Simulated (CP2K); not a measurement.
# Near-edge X-ray absorption of chloroacetaldehyde by TDDFT

Aim: the absorption lines of gas-phase chloroacetaldehyde (Cl L₂,₃ and C K edges), atom by atom, and how they depend on functional, basis and the core-level correction.

Program: CP2K 2026.2. Level of theory: linear-response TDDFT with core-valence separation, all-electron GAPW. Results are calculated unless marked as measured.

This is a report of a sequence of runs, with most program output left out.

## (1) The starting structure

Bond lengths: O1–C2 1.229 Å, C2–C3 1.500 Å, C3–Cl4 1.772 Å, C2–H5 1.104 Å, C3–H6 1.092 Å, C3–H7 1.092 Å. Angles: O1–C2–C3 123.4°, O1–C2–H5 120.3°, C3–C2–H5 116.1°, C2–C3–Cl4 108.5°, C2–C3–H6 109.4°, C2–C3–H7 110.5°, Cl4–C3–H6 108.8°, Cl4–C3–H7 109.0°, H6–C3–H7 110.5°.

## (2) Relaxing the start structure

The start structure is a rough guess, built from the bonding pattern.

run.inp

```
&GLOBAL
  PROJECT mol
  RUN_TYPE GEO_OPT
  PRINT_LEVEL LOW
  PREFERRED_DIAG_LIBRARY SCALAPACK
&END GLOBAL
&MOTION
  &GEO_OPT
    OPTIMIZER BFGS
    MAX_ITER 60
    MAX_FORCE 6.0E-4
    MAX_DR 6.0E-3
    RMS_DR 3.0E-3
  &END GEO_OPT
&END MOTION
&FORCE_EVAL
  &DFT
    BASIS_SET_FILE_NAME BASIS_MOLOPT_UZH
    POTENTIAL_FILE_NAME POTENTIAL_UZH
    CHARGE 0
    &MGRID
      CUTOFF 320
      REL_CUTOFF 40
    &END MGRID
    &SCF
      EPS_SCF 1.0E-6
      MAX_SCF 60
    &END SCF
    &XC
      &XC_FUNCTIONAL PBE
      &END XC_FUNCTIONAL
    &END XC
  &END DFT
  &SUBSYS
    &CELL
      ABC 10 10 10
      PERIODIC XYZ
    &END CELL
    &TOPOLOGY
      &CENTER_COORDINATES
      &END CENTER_COORDINATES
    &END TOPOLOGY
    &COORD
      O     1.551400   -0.112700   -1.092400
      C     0.879700   -0.008100   -0.068700
      C    -0.617500   -0.099100   -0.051700
      Cl   -1.247300    1.176200    1.005100
      H     1.372800    0.073100    0.915400
      H    -0.918300   -1.069500    0.349500
      H    -1.020800    0.040200   -1.057300
    &END COORD
    &KIND O
      BASIS_SET TZV2P-MOLOPT-PBE-GTH-q6
      POTENTIAL GTH-PBE-q6
    &END KIND
    &KIND C
      BASIS_SET TZV2P-MOLOPT-PBE-GTH-q4
      POTENTIAL GTH-PBE-q4
    &END KIND
    &KIND Cl
      BASIS_SET TZV2P-MOLOPT-PBE-GTH-q7
      POTENTIAL GTH-PBE-q7
    &END KIND
    &KIND H
      BASIS_SET TZV2P-MOLOPT-PBE-GTH-q1
      POTENTIAL GTH-PBE-q1
    &END KIND
  &END SUBSYS
&END FORCE_EVAL
```

Command:

```sh
$ OMP_NUM_THREADS=2 cp2k.psmp -i run.inp -o run.out
```

Elapsed: 66 s, on 2 threads of Arm Neoverse V1, shared host; peak memory 0.59 GiB; 2 min of CPU time.

The optimisation converged. Bond lengths (Å): O1–C2 1.217, C2–C3 1.518, C3–Cl4 1.797, C–H 1.095 to 1.116.

## (3) Cl L₂,₃ edge, PBEh(45%), aug-pc-1

One atom of each bonding pattern is excited: Cl4 (bonded to C).

run.inp

```
&GLOBAL
  PROJECT mol
  RUN_TYPE ENERGY
  PRINT_LEVEL LOW
  PREFERRED_DIAG_LIBRARY SCALAPACK
&END GLOBAL
&FORCE_EVAL
  &DFT
    BASIS_SET_FILE_NAME EMSL_BASIS_SETS
    POTENTIAL_FILE_NAME POTENTIAL
    AUTO_BASIS RI_XAS MEDIUM
    CHARGE 0
    &MGRID
      CUTOFF 300
      REL_CUTOFF 50
      NGRIDS 5
    &END MGRID
    &QS
      METHOD GAPW
    &END QS
    &POISSON
      PERIODIC NONE
      PSOLVER WAVELET
    &END POISSON
    &SCF
      SCF_GUESS ATOMIC
      EPS_SCF 1.0E-07
      MAX_SCF 60
    &END SCF
    &RELATIVISTIC
      METHOD ZORA
      ZORA_TYPE MP
      TRANSFORMATION ATOM
    &END RELATIVISTIC
    &XC
      &XC_FUNCTIONAL
        &HYB_GGA_XC_PBEH
          _BETA 0.45
        &END HYB_GGA_XC_PBEH
      &END XC_FUNCTIONAL
      &HF
        FRACTION 0.45
        &MEMORY
          MAX_MEMORY 4800
        &END MEMORY
      &END HF
    &END XC
    &XAS_TDP
      &DONOR_STATES
        DEFINE_EXCITED BY_INDEX
        ATOM_LIST 4
        STATE_TYPES 2p
        N_SEARCH 8
        LOCALIZE
      &END DONOR_STATES
      TAMM_DANCOFF T
      N_EXCITED 16
      EXCITATIONS RCS_SINGLET
      EXCITATIONS RCS_TRIPLET
      SOC
      GRID Cl 150 200
      &KERNEL
        RI_REGION 3
        &XC_FUNCTIONAL
          &HYB_GGA_XC_PBEH
            _BETA 0.45
          &END HYB_GGA_XC_PBEH
        &END XC_FUNCTIONAL
        &EXACT_EXCHANGE
          FRACTION 0.45
        &END EXACT_EXCHANGE
      &END KERNEL
    &END XAS_TDP
    &LOCALIZE
    &END LOCALIZE
  &END DFT
  &SUBSYS
    &CELL
      ABC 11 11 11
      PERIODIC NONE
    &END CELL
    &TOPOLOGY
      &CENTER_COORDINATES
      &END CENTER_COORDINATES
    &END TOPOLOGY
    &COORD
      O     1.561110   -0.132775   -1.088474
      C     0.902497   -0.029921   -0.069914
      C    -0.613821   -0.098414   -0.062207
      Cl   -1.273501    1.167759    1.028738
      H     1.378409    0.116292    0.928642
      H    -0.939103   -1.071662    0.332975
      H    -1.015591    0.048722   -1.069760
    &END COORD
    &KIND O
      BASIS_SET aug-pc-1
      POTENTIAL ALL
    &END KIND
    &KIND C
      BASIS_SET aug-pc-1
      POTENTIAL ALL
    &END KIND
    &KIND Cl
      BASIS_SET aug-pc-1
      POTENTIAL ALL
    &END KIND
    &KIND H
      BASIS_SET aug-pc-1
      POTENTIAL ALL
    &END KIND
  &END SUBSYS
&END FORCE_EVAL
```

Elapsed: 36 s, on 2 threads; peak memory 1.2 GiB; 61 s of CPU time.

123 basis functions. The leading line of an atom is its first one with 35 % of the strongest within 2.5 eV of its lowest line over the strength cut. The first lines with a strength over 0.0003, states within 0.01 eV together:

| atom | energy (eV) | states | strength, one atom |
| --- | --- | --- | --- |
| Cl4 (bonded to C) | 198.54 | 2 | 0.0059 |
|  | 200.06 | 2 | 0.0038 |
|  | 201.05 | 1 | 0.0005 |
|  | 201.63 | 2 | 0.0011 |
|  | 201.76 | 2 | 0.0008 |
|  | 201.79 | 1 | 0.0011 |
|  | 202.52 | 4 | 0.0005 |

Broadened with Gaussians of full width 0.5 eV, alike atoms added (oscillator strength per eV; rows of zeros left out):

| E (eV) | sum |
| --- | --- |
| 198.25 | 0.004 |
| 198.50 | 0.011 |
| 198.75 | 0.007 |
| 199.00 | 0.001 |
| 199.75 | 0.003 |
| 200.00 | 0.007 |
| 200.25 | 0.005 |
| 200.50 | 0.001 |
| 200.75 | 0.001 |
| 201.00 | 0.002 |
| 201.25 | 0.001 |
| 201.50 | 0.003 |
| 201.75 | 0.005 |
| 202.00 | 0.003 |
| 202.25 | 0.001 |
| 202.50 | 0.002 |
| 202.75 | 0.002 |
| 203.00 | 0.002 |
| 203.25 | 0.005 |
| 203.50 | 0.005 |
| 203.75 | 0.003 |
| 204.00 | 0.003 |
| 204.25 | 0.002 |
| 204.50 | 0.003 |
| 204.75 | 0.005 |
| 205.00 | 0.007 |
| 205.25 | 0.006 |
| 205.50 | 0.003 |
| 205.75 | 0.001 |
| 206.00 | 0.001 |
| 206.25 | 0.002 |
| 206.50 | 0.003 |

## (4) GW2X correction, Cl L₂,₃ edge

Changed: GW2X switched on. The orbitals of the earlier run with this functional and basis are copied in, so most of the SCF is skipped.

Edit run.inp of step 3 so:

```diff
@@ -25,3 +25,3 @@
     &SCF
-      SCF_GUESS ATOMIC
+      SCF_GUESS RESTART
       EPS_SCF 1.0E-07
@@ -72,2 +72,4 @@
       &END KERNEL
+      &GW2X
+      &END GW2X
     &END XAS_TDP
```

Run time: 16 s. Hardware: 2 threads; peak memory 1.2 GiB; 25 s of CPU time.

The closing ENERGY line (-613.917 Ha) differs from the SCF total energy (-615.248 Ha); it is printed after the GW2X step and isn't used here.

The lowest line over the strength cut lies at 202.32 eV, against 198.54 eV (PBEh(45%), aug-pc-1).

Core ionisation energies at this level: Cl4 207.28/207.43/208.85 eV; the 2p½ level lies 1.50 eV above the 2p3/2 pair.

## (5) C K edge, PBEh(45%), aug-pc-1

One atom of each bonding pattern is excited: C2 (bonded to C, O and H) and C3 (bonded to C, Cl and 2 H).

Edit run.inp of step 4 so:

```diff
@@ -25,3 +25,3 @@
     &SCF
-      SCF_GUESS RESTART
+      SCF_GUESS ATOMIC
       EPS_SCF 1.0E-07
@@ -29,7 +29,2 @@
     &END SCF
-    &RELATIVISTIC
-      METHOD ZORA
-      ZORA_TYPE MP
-      TRANSFORMATION ATOM
-    &END RELATIVISTIC
     &XC
@@ -50,4 +45,4 @@
         DEFINE_EXCITED BY_INDEX
-        ATOM_LIST 4
-        STATE_TYPES 2p
+        ATOM_LIST 2 3
+        STATE_TYPES 1s 1s
         N_SEARCH 8
@@ -56,7 +51,4 @@
       TAMM_DANCOFF T
-      N_EXCITED 16
-      EXCITATIONS RCS_SINGLET
-      EXCITATIONS RCS_TRIPLET
-      SOC
-      GRID Cl 150 200
+      N_EXCITED 30
+      GRID C 150 200
       &KERNEL
@@ -72,4 +64,2 @@
       &END KERNEL
-      &GW2X
-      &END GW2X
     &END XAS_TDP
```

It took 38 s on 2 threads; peak memory 1.2 GiB; 66 s of CPU time.

123 basis functions. The leading line of an atom is its first one with 35 % of the strongest within 2.5 eV of its lowest line over the strength cut. The first lines with a strength over 0.0015, states within 0.01 eV together:

| atom | energy (eV) | states | strength, one atom |
| --- | --- | --- | --- |
| C2 (bonded to C, O and H) | 281.32 | 1 | 0.0720 |
|  | 286.62 | 1 | 0.0123 |
|  | 287.20 | 1 | 0.0063 |
|  | 287.56 | 1 | 0.0017 |
|  | 288.11 | 1 | 0.0018 |
|  | 288.32 | 1 | 0.0071 |
|  | 288.73 | 1 | 0.0037 |
| C3 (bonded to C, Cl and 2 H) | 282.79 | 1 | 0.0459 |
|  | 284.30 | 1 | 0.0158 |
|  | 285.56 | 1 | 0.0164 |
|  | 286.21 | 1 | 0.0255 |
|  | 286.93 | 1 | 0.0043 |
|  | 287.35 | 1 | 0.0040 |
|  | 287.65 | 1 | 0.0084 |

On this uncorrected scale the thresholds (GW2X ionisation energy less its shift, from the run below) lie at C2 289.0 and C3 288.0 eV; lines above them are discretised continuum.

Broadened with Gaussians of full width 0.5 eV, alike atoms added (oscillator strength per eV; rows of zeros left out):

| E (eV) | sum | C2 | C3 |
| --- | --- | --- | --- |
| 280.75 | 0.004 | 0.004 | 0.000 |
| 281.00 | 0.043 | 0.043 | 0.000 |
| 281.25 | 0.127 | 0.127 | 0.000 |
| 281.50 | 0.095 | 0.095 | 0.000 |
| 281.75 | 0.018 | 0.018 | 0.000 |
| 282.00 | 0.001 | 0.001 | 0.000 |
| 282.25 | 0.003 | 0.000 | 0.003 |
| 282.50 | 0.033 | 0.000 | 0.033 |
| 282.75 | 0.084 | 0.000 | 0.084 |
| 283.00 | 0.054 | 0.000 | 0.054 |
| 283.25 | 0.009 | 0.000 | 0.009 |
| 283.75 | 0.001 | 0.000 | 0.001 |
| 284.00 | 0.011 | 0.000 | 0.011 |
| 284.25 | 0.029 | 0.000 | 0.029 |
| 284.50 | 0.019 | 0.000 | 0.019 |
| 284.75 | 0.003 | 0.000 | 0.003 |
| 285.00 | 0.001 | 0.000 | 0.001 |
| 285.25 | 0.011 | 0.000 | 0.011 |
| 285.50 | 0.030 | 0.000 | 0.030 |
| 285.75 | 0.025 | 0.000 | 0.025 |
| 286.00 | 0.034 | 0.000 | 0.033 |
| 286.25 | 0.052 | 0.005 | 0.047 |
| 286.50 | 0.039 | 0.019 | 0.020 |
| 286.75 | 0.028 | 0.021 | 0.008 |
| 287.00 | 0.022 | 0.013 | 0.010 |
| 287.25 | 0.025 | 0.013 | 0.012 |
| 287.50 | 0.029 | 0.008 | 0.022 |
| 287.75 | 0.029 | 0.004 | 0.025 |
| 288.00 | 0.025 | 0.008 | 0.017 |
| 288.25 | 0.049 | 0.016 | 0.033 |
| 288.50 | 0.059 | 0.014 | 0.045 |
| 288.75 | 0.038 | 0.012 | 0.026 |
| 289.00 | 0.024 | 0.016 | 0.008 |
| 289.25 | 0.023 | 0.021 | 0.002 |
| 289.50 | 0.026 | 0.023 | 0.004 |
| 289.75 | 0.032 | 0.024 | 0.008 |
| 290.00 | 0.045 | 0.034 | 0.011 |
| 290.25 | 0.033 | 0.025 | 0.008 |
| 290.50 | 0.016 | 0.012 | 0.004 |
| 290.75 | 0.011 | 0.006 | 0.005 |
| 291.00 | 0.016 | 0.006 | 0.010 |
| 291.25 | 0.025 | 0.013 | 0.011 |
| 291.50 | 0.031 | 0.023 | 0.008 |
| 291.75 | 0.033 | 0.020 | 0.014 |
| 292.00 | 0.044 | 0.014 | 0.029 |
| 292.25 | 0.046 | 0.016 | 0.030 |
| 292.50 | 0.042 | 0.014 | 0.027 |
| 292.75 | 0.039 | 0.012 | 0.027 |
| 293.00 | 0.031 | 0.014 | 0.017 |

## (6) GW2X correction, C K edge

Changed: GW2X switched on. The orbitals of the earlier run with this functional and basis are copied in, so most of the SCF is skipped.

Edit run.inp of step 5 so:

```diff
@@ -25,3 +25,3 @@
     &SCF
-      SCF_GUESS ATOMIC
+      SCF_GUESS RESTART
       EPS_SCF 1.0E-07
@@ -64,2 +64,4 @@
       &END KERNEL
+      &GW2X
+      &END GW2X
     &END XAS_TDP
```

Elapsed: 18 s, on 2 threads; peak memory 1.2 GiB; 29 s of CPU time.

The closing ENERGY line (-611.780 Ha) differs from the SCF total energy (-613.111 Ha); it is printed after the GW2X step and isn't used here.

Against PBEh(45%) in aug-pc-1, the leading lines move by +6.72 eV (C2, to 288.04) and +5.72 eV (C3, to 288.51).

| atom | GW2X shift (eV) | core ionisation energy (eV) | leading line (eV) | term value (eV) |
| --- | --- | --- | --- | --- |
| C2 | 6.72 | 295.74 | 288.04 | 7.70 |
| C3 | 5.72 | 293.75 | 288.51 | 5.24 |

## (7) Another functional, Cl L₂,₃ edge

Changed: functional from PBEh(45%) to PBE0.

Edit run.inp of step 3 so:

```diff
@@ -37,3 +37,2 @@
         &HYB_GGA_XC_PBEH
-          _BETA 0.45
         &END HYB_GGA_XC_PBEH
@@ -41,3 +40,3 @@
       &HF
-        FRACTION 0.45
+        FRACTION 0.25
         &MEMORY
@@ -65,3 +64,2 @@
           &HYB_GGA_XC_PBEH
-            _BETA 0.45
           &END HYB_GGA_XC_PBEH
@@ -69,3 +67,3 @@
         &EXACT_EXCHANGE
-          FRACTION 0.45
+          FRACTION 0.25
         &END EXACT_EXCHANGE
```

The job ended after 33 s (2 threads; peak memory 1.2 GiB).

The lowest line over the strength cut lies at 193.98 eV, against 198.54 eV (PBEh(45%), aug-pc-1).

## (8) Another functional, C K edge

Changed: functional from PBEh(45%) to PBE0.

Edit run.inp of step 5 so:

```diff
@@ -32,3 +32,2 @@
         &HYB_GGA_XC_PBEH
-          _BETA 0.45
         &END HYB_GGA_XC_PBEH
@@ -36,3 +35,3 @@
       &HF
-        FRACTION 0.45
+        FRACTION 0.25
         &MEMORY
@@ -57,3 +56,2 @@
           &HYB_GGA_XC_PBEH
-            _BETA 0.45
           &END HYB_GGA_XC_PBEH
@@ -61,3 +59,3 @@
         &EXACT_EXCHANGE
-          FRACTION 0.45
+          FRACTION 0.25
         &END EXACT_EXCHANGE
```

Wall time 36 s (2 threads); peak memory 1.2 GiB.

Against PBEh(45%) in aug-pc-1, the leading line moves by -5.00 eV, to 276.32 eV; the strength of C2's goes from 0.0720 to 0.0591. For C3 the rule picks another line of the list in the two runs, so no shift is given. The next line of C2 over the strength cut lies 3.56 eV higher, against 5.30.

## (9) Another basis, Cl L₂,₃ edge

Changed: basis from aug-pc-1 to pc-1.

Edit run.inp of step 3 so:

```diff
@@ -95,3 +95,3 @@
     &KIND O
-      BASIS_SET aug-pc-1
+      BASIS_SET pc-1
       POTENTIAL ALL
@@ -99,3 +99,3 @@
     &KIND C
-      BASIS_SET aug-pc-1
+      BASIS_SET pc-1
       POTENTIAL ALL
@@ -103,3 +103,3 @@
     &KIND Cl
-      BASIS_SET aug-pc-1
+      BASIS_SET pc-1
       POTENTIAL ALL
@@ -107,3 +107,3 @@
     &KIND H
-      BASIS_SET aug-pc-1
+      BASIS_SET pc-1
       POTENTIAL ALL
```

It took 26 s on 2 threads; peak memory 1 GiB; 40 s of CPU time.

The lowest line over the strength cut lies at 198.53 eV, against 198.54 eV (PBEh(45%), aug-pc-1).

| atom | energy (eV) | states | strength, one atom |
| --- | --- | --- | --- |
| Cl4 (bonded to C) | 198.53 | 2 | 0.0060 |
|  | 200.05 | 2 | 0.0039 |
|  | 201.13 | 1 | 0.0004 |
|  | 201.25 | 3 | 0.0004 |

## (10) Another basis, C K edge

Changed: basis from aug-pc-1 to pc-2.

Edit run.inp of step 5 so:

```diff
@@ -87,3 +87,3 @@
     &KIND O
-      BASIS_SET aug-pc-1
+      BASIS_SET pc-2
       POTENTIAL ALL
@@ -91,3 +91,3 @@
     &KIND C
-      BASIS_SET aug-pc-1
+      BASIS_SET pc-2
       POTENTIAL ALL
@@ -95,3 +95,3 @@
     &KIND Cl
-      BASIS_SET aug-pc-1
+      BASIS_SET pc-2
       POTENTIAL ALL
@@ -99,3 +99,3 @@
     &KIND H
-      BASIS_SET aug-pc-1
+      BASIS_SET pc-2
       POTENTIAL ALL
```

Run time: 52 s. Hardware: 2 threads; peak memory 1.6 GiB.

Against PBEh(45%) in aug-pc-1, the leading lines move by -0.02 eV (C2, to 281.30) and +0.09 eV (C3, to 282.88). The next line of C2 over the strength cut lies 5.46 eV higher, against 5.30.

| atom | energy (eV) | states | strength, one atom |
| --- | --- | --- | --- |
| C2 (bonded to C, O and H) | 281.30 | 1 | 0.0718 |
|  | 286.76 | 1 | 0.0152 |
|  | 287.48 | 1 | 0.0106 |
|  | 288.85 | 1 | 0.0085 |
| C3 (bonded to C, Cl and 2 H) | 282.88 | 1 | 0.0438 |
|  | 284.36 | 1 | 0.0177 |
|  | 285.79 | 1 | 0.0219 |
|  | 286.40 | 1 | 0.0337 |

## (11) A changed run, Cl L₂,₃ edge

In this try the input is made faulty on purpose, to show what that does.

Edit run.inp of step 3 so:

```diff
@@ -78,3 +78,3 @@
     &CELL
-      ABC 11 11 11
+      ABC 5 5 5
       PERIODIC NONE
```

Wall time 30 s (2 threads); peak memory 0.5 GiB.

The run stopped without converging, so none of its numbers is a property of the system.

The fault put into the input: the box is far too small for the diffuse states.

## (12) The Cl L₂,₃ edge level by level

| level | exact exchange (%) | Cl4 (eV) |
| --- | --- | --- |
| PBE0 | 25 | 194.1 |
| PBEh(45%) | 45 | 198.5 |
| PBEh(45%) + GW2X | 45 | 202.3 |

First maxima of the broadened partial spectra.

## (13) The C K edge level by level

| level | exact exchange (%) | C2 (eV) | C3 (eV) |
| --- | --- | --- | --- |
| PBE0 | 25 | 276.32 | 278.21* |
| PBEh(45%) | 45 | 281.32 | 282.79 |
| PBEh(45%) + GW2X | 45 | 288.04 | 288.51 |

Leading lines; a star marks one with a weaker line over the strength cut below it.

## (14) Outcome

```yaml
c_1s_ionisation_energy_pbeh_45_gw2x: C2 295.74 and C3 293.75 eV
cl_l_edge_leading_lines_pbeh_45_gw2x: Cl4 202.32 eV
c_k_edge_leading_lines_pbeh_45_gw2x: C2 288.04 eV and C3 288.51 eV
```

At the C K edge the leading line of C2 moves from 276.3 eV (PBE0) to 281.3 eV (PBEh(45%)); with GW2X it lies at 288.0 eV (PBEh(45%)). At PBEh(45%) + GW2X the leading lines run from C2 (bonded to C, O and H) to C3 (bonded to C, Cl and 2 H) over 0.47 eV. Lines are vertical, at one geometry, with no vibrational structure. GW2X ionisation energies and lines can be off by 1 to 2 eV either way, and a good line position may hide errors that cancel. Rydberg lines, and the discretised continuum above threshold, depend on the basis and the box.

[Logs are printed without paths, hosts, clocks, repeated set-up lines and the standing remarks that a program may print on its own settings, such as how far it seeks lower states.]

[Hosts, paths, dates, database ids (printed as entryN), source tags and the programs' standing remarks are cut or masked in the printed files.]
